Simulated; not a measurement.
Computed results, one entry a study.

```json
{"subject": "Zr2CF2 monolayer: from the cell to its phonons", "lattice_ang": [[3.304, 0.0, -0.0], [-1.652, 2.8614, -0.0], [-0.0, -0.0, 33.2]], "atoms": [["C", 1.0, 1.0, 0.3012], ["Zr", 0.3333, 0.6667, 0.3383], ["Zr", 0.6667, 0.3333, 0.2641], ["F", 0.6667, 0.3333, 0.3784], ["F", 0.3333, 0.6667, 0.224]], "method": "DFT PBE, scalar-relativistic, plane waves, PAW", "program": "unnamed code", "settings_of_one_run": "cutoff 420 eV, 12×12×1 k-mesh, 6×6×1 q-mesh, Methfessel-Paxton occupations, smearing width 0.15 eV", "cost": "1 run, 17 min in all on 8 threads of Intel Xeon 6975P-C (Granite Rapids), shared host (the runs of this entry)", "notes": "Values taken over the cell’s volume include its vacuum. The program’s warnings: symmetry narrowed by fft grid and vibrations at or below zero. With no gap, or one that is small against the smearing, the frequencies hang on the k mesh and the smearing, most of all near Kohn anomalies. In a sheet or slab the interpolated bending branch near Γ is rough, since the rotational sum rule isn’t imposed. The starting cell was built on a prototype and not taken from a measurement. These are harmonic frequencies at zero temperature: anharmonic shifts, linewidths and thermal expansion are left out.", "results": {"space_group_within_0p01_a": "P-3m1", "area_per_atom": "1.89 Å²", "electronic_character": "no gap on this mesh", "highest_optical_mode_at_the_zone_centre_no_lo_to_term": "625 cm⁻¹", "lowest_optical_zone_centre_mode": "162 cm⁻¹", "lowest_mode_on_the_q_mesh_acoustic_modes_at_gamma_apart": "45.2 cm⁻¹", "highest_frequency_on_the_path_or_at_a_solved_wavevector": "632 cm⁻¹", "imaginary_modes_on_the_6x6x1_q_mesh": "none"}}
```

```json
{"subject": "Lattice dynamics of TiO2 monolayer (2H)", "lattice_ang": [[2.824, 0.0, 0.0], [-1.412, 2.4457, -0.0], [0.0, -0.0, 28.7]], "atoms": [["Ti", 0.3333, 0.6667, 0.3484], ["O", 0.6667, 0.3333, 0.3871], ["O", 0.6667, 0.3333, 0.3097]], "method": "DFT LDA, scalar-relativistic, plane waves, PAW", "program": "unnamed code", "settings_of_one_run": "cutoff 420 eV, 12×12×1 k-mesh, 6×6×1 q-mesh, fixed occupations", "cost": "1 run, 3.6 min in all on 8 threads of Intel Xeon 6975P-C (Granite Rapids), shared host (the runs of this entry)", "notes": "Values taken over the cell’s volume include its vacuum. The program’s warnings: phonon interpolation lacks quadrupole term, rigid motions undeclared and symmetry narrowed by fft grid. In a sheet or slab the interpolated bending branch near Γ is rough, since the rotational sum rule isn’t imposed. Dielectric tensors refer to the cell with its vacuum. The starting cell was built on a prototype and not taken from a measurement. These are harmonic frequencies at zero temperature: anharmonic shifts, linewidths and thermal expansion are left out.", "results": {"space_group_within_0p01_a": "P-6m2", "area_per_atom": "2.30 Å²", "gap_on_the_k_mesh": "1.18 eV", "highest_optical_mode_at_the_zone_centre_no_lo_to_term": "748 cm⁻¹", "lowest_optical_zone_centre_mode": "-307 cm⁻¹", "largest_born_charge_third_of_the_trace": "3.49 e", "lowest_mode_on_the_q_mesh_acoustic_modes_at_gamma_apart": "-307 cm⁻¹", "highest_frequency_on_the_path_or_at_a_solved_wavevector": "748 cm⁻¹", "imaginary_modes_on_the_6x6x1_q_mesh": "yes"}}
```

[Logs are printed without paths, hosts, clocks, repeated set-up lines and the standing remarks that a program may print on its own settings, such as how far it seeks lower states.]

[Hosts, paths, dates, database ids (printed as entryN), source tags and the programs' standing remarks are cut or masked in the printed files.]
